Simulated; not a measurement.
# Ag(111) / 3 layers Ti(0001) / Ag(111): conductance against the functional, part 2 of 2

Aim: how far does the functional move the conductance of Ag(111) / 3 layers Ti(0001) / Ag(111), and what does each rung cost?

unnamed code; plane-wave DFT, LDA, PAW files; ballistic transport by layer matching (Landauer), zero bias (the session's first sound run).

So far, junction conductance per cell (G₀): step 2 (rung 1, LDA) 0.223; step 3 (PBEsol) 0.210; step 4 (PBE) 0.207. Also lead conductance per cell (G₀): 0.806 in steps 2, 3 and 4.

**5. Rung 4**

This rung of a ladder sets the functional to rpbe, with a cutoff of 420 eV.

This step: plane-wave DFT, RPBE, PAW files; ballistic transport by layer matching (Landauer), zero bias.

File input.yaml:

```yaml
crystal:
  lattice:
    - [2.8893797293, 0.0, 0.0]
    - [-1.4446898646, 2.5022762467, 0.0]
    - [0.0, 0.0, 26.2003854719]
  atoms:
    - { symbol: Ag, position: [0.0, 0.0, 0.0450216405] }
    - { symbol: Ag, position: [0.3333333333, 0.6666666667, 0.1350649214] }
    - { symbol: Ag, position: [0.6666666667, 0.3333333333, 0.2251082024] }
    - { symbol: Ag, position: [0.0, 0.0, 0.3151514833] }
    - { symbol: Ti, position: [0.3333333333, 0.6666666667, 0.4067820825] }
    - { symbol: Ti, position: [0.6666666667, 0.3333333333, 0.5] }
    - { symbol: Ti, position: [0.3333333333, 0.6666666667, 0.5932179175] }
    - { symbol: Ag, position: [0.6666666667, 0.3333333333, 0.6848485167] }
    - { symbol: Ag, position: [0.0, 0.0, 0.7748917976] }
    - { symbol: Ag, position: [0.3333333333, 0.6666666667, 0.8649350786] }
    - { symbol: Ag, position: [0.6666666667, 0.3333333333, 0.9549783595] }
kpoints:
  mp_grid: { grid: [12, 12, 1] }
hamiltonian:
  xc: rpbe
scf:
  occupations: { method: fermi_dirac, width: 0.1 }
output:
  transmission:
    leads: [[0, 1]]
    kmesh: [18, 18]
    e_range: [-0.27, 0.27]
    de: 0.036
```

Command:

```bash
$ dft run input.yaml --threads 4 --pin off --max-ram 8192MiB --backend cpu --events-out ev --progress --plain --runs-dir out
```

Numbers of over 12 decimals in the logs are rounded to 6 here.

The program printed:

```text
[...]
Crystal: 11 atoms, lattice volume = 189.429 Å³
Basis set: ecut = 420 eV, 3687 PW (Γ)
Bands: 113, of which v1, the nominal top of the filled ones, is band 94 counted from 1 (93 counted from 0)
Symmetry: 6 space group operations
[...]
k-points: 19 of 144 (time reversal used)
[...]
--- Transmission ---
  basis      : 61 plane waves across, 33 finite elements along
  points     : 37, standing for a mesh of 18 x 18
[...]
filled         : 34.9 meV under the level at which it is neutral
    channels       : 8.055556e-1 a spin
[...]
slowest decay  : 0.0598 /Å at (0.0556, 0.0000)
  junction   : crystal 0 to crystal 0, 0.70 to 24.54 Å
    transmission   : 2.001904e-1 a spin
[...]
resistance     : 3.4749e-3 Ω µm² beyond half of each lead's own
[key lines of the parts left out:]
SCF converged after 9 iterations
Free energy (F): -68299.994953 eV
Fermi energy:    16.322294 eV
```

Elapsed: 26 s, on 4 threads of Arm Neoverse V2, shared host; peak memory 0.85 GiB.

Numbers from this step:

| Item | Value |
| --- | --- |
| free energy | -68299.9950 eV |
| energy at zero smearing | -68299.8783 eV |
| Fermi energy | 16.32 eV |
| step of the lead's potential | 4.1 meV |
| ballistic conductance of the lead | 8.64e14 S/m² |
| lead conductance per cell | 0.8058 G₀ |
| conductance of the junction | 2.16e14 S/m² |
| junction conductance per cell | 0.2014 G₀ |
| estimated errors of the junction's conductance | 0, 0, 22, 1.9, 0.5 % (energy step, band edges, k-mesh, leads' steps, distance from neutral) |
| area resistance that the stack adds (contact term taken off, spin by spin) | 3.475 fΩ m² |

The conductance of the junction is 2.2e14 S/m², 2.7 % under the 2.2e14 S/m² of the last finished run, within the error estimates, leads' steps apart, of 22 and 22 %.

**6. Rung 5, cutoff 500 eV**

This rung of a ladder sets the functional to r2scan, with a cutoff of 500 eV.

This step: plane-wave DFT, r2SCAN, PAW files; ballistic transport by layer matching (Landauer), zero bias.

input.yaml: that of step 5 with these lines changed.

```diff
@@ -20,3 +20,3 @@
 hamiltonian:
-  xc: rpbe
+  xc: r2scan
 scf:
```

The program printed:

```text
[...]
Crystal: 11 atoms, lattice volume = 189.429 Å³
Basis set: ecut = 500 eV, 4751 PW (Γ), exchange–correlation on 96×96×768 points (64 copies of the dense FFT grid, shifted against one another)
Bands: 113, of which v1, the nominal top of the filled ones, is band 94 counted from 1 (93 counted from 0)
Symmetry: 6 space group operations
[...]
k-points: 19 of 144 (time reversal used)
[...]
--- Transmission ---
  basis      : 73 plane waves across, 37 finite elements along
  points     : 37, standing for a mesh of 18 x 18
[...]
filled         : 35.2 meV under the level at which it is neutral
    channels       : 8.055556e-1 a spin
[...]
slowest decay  : 0.0377 /Å at (0.0556, 0.0000)
  junction   : crystal 0 to crystal 0, 0.70 to 24.54 Å
    transmission   : 1.569767e-1 a spin
[...]
resistance     : 4.6473e-3 Ω µm² beyond half of each lead's own
[key lines of the parts left out:]
SCF converged after 14 iterations
Free energy (F): -68344.415098 eV
Fermi energy:    16.174792 eV
```

The job ended after 48 s (4 threads; peak memory 1.3 GiB).

This step gave:

```
free energy                                                                : -68344.4151 eV
energy at zero smearing                                                    : -68344.3086 eV
Fermi energy                                                               : 16.17 eV
step of the lead's potential                                               : 3.6 meV
ballistic conductance of the lead                                          : 8.67e14 S/m²
estimated errors of the lead's conductance                                 : 0, 7.6, 0.3 % (band edges, k-mesh, distance from neutral)
lead conductance per cell                                                  : 0.8093 G₀
conductance of the junction                                                : 1.72e14 S/m²
junction conductance per cell                                              : 0.1609 G₀
estimated errors of the junction's conductance                             : 0.1, 0, 20, 1.9, 1.2 % (energy step, band edges, k-mesh, leads' steps, distance from neutral)
area resistance that the stack adds (contact term taken off, spin by spin) : 4.647 fΩ m²
```

Per spin. Transmission, zone mean against energy, zero at the Fermi level:

```csv
energy (eV),"transmission, zone mean"
-0.270,0.360
-0.234,0.304
-0.198,0.271
-0.162,0.220
-0.126,0.234
-0.090,0.185
-0.054,0.166
-0.018,0.157
0.018,0.157
0.054,0.155
0.090,0.151
0.126,0.179
0.162,0.200
0.198,0.212
0.234,0.221
0.270,0.248
```

The conductance of the junction is 1.7e14 S/m², 20 % under the 2.2e14 S/m² of the last finished run, within the error estimates, leads' steps apart, of 22 and 20 %.

**7. Cost and result by level**

Times are for 4 threads of Arm Neoverse V2, shared host. The runs compared:

```csv
no.,rung,conductance of the junction (S/m²),"area resistance that the stack adds (contact term taken off, spin by spin) (fΩ m²)",time,memory (GiB)
1,lda,2.39e14,3.033,26 s,0.84
2,pbesol,2.25e14,3.286,26 s,0.85
3,pbe,2.22e14,3.352,26 s,0.84
4,rpbe,2.16e14,3.475,26 s,0.85
5,r2scan,1.72e14,4.647,48 s,1.3
```

The runs together. Transmission, zone mean against energy, zero at the Fermi level:

```csv
energy (eV),lda,pbesol,pbe,rpbe,r2scan
-0.270,0.433,0.428,0.425,0.422,0.360
-0.234,0.396,0.397,0.393,0.384,0.304
-0.198,0.338,0.328,0.319,0.312,0.271
-0.162,0.327,0.326,0.318,0.303,0.220
-0.126,0.295,0.289,0.284,0.279,0.234
-0.090,0.244,0.234,0.230,0.224,0.185
-0.054,0.226,0.214,0.211,0.205,0.166
-0.018,0.219,0.206,0.203,0.198,0.157
0.018,0.212,0.207,0.204,0.200,0.157
0.054,0.236,0.196,0.193,0.188,0.155
0.090,0.231,0.221,0.218,0.214,0.151
0.126,0.240,0.227,0.225,0.220,0.179
0.162,0.266,0.253,0.248,0.242,0.200
0.198,0.258,0.254,0.252,0.250,0.212
0.234,0.282,0.269,0.272,0.266,0.221
0.270,0.298,0.282,0.285,0.285,0.248
```

**8. Summary of results**

| Item | Value |
| --- | --- |
| conductance, functional lda | 0.2386×10¹⁵ S/m² |
| conductance, functional pbesol | 0.2250×10¹⁵ S/m² |
| conductance, functional pbe | 0.2217×10¹⁵ S/m² |
| conductance, functional rpbe | 0.2158×10¹⁵ S/m² |
| conductance, functional r2scan | 0.1724×10¹⁵ S/m² |

What this shows: Over the ladder the conductance spans 38 %. The choices span 38 % in the conductance and a factor of 1.9 in time; none of them is the reference. The program's error estimate for the conductance, leads' steps apart, is near 22 %. Ti(0001) is compressed by 2.1 % in plane to fit Ag(111), at its own atomic volume.

[Logs are printed without paths, hosts, clocks, repeated set-up lines and the standing remarks that a program may print on its own settings, such as how far it seeks lower states.]

[Hosts, paths, dates, database ids (printed as entryN), source tags and the programs' standing remarks are cut or masked in the printed files.]
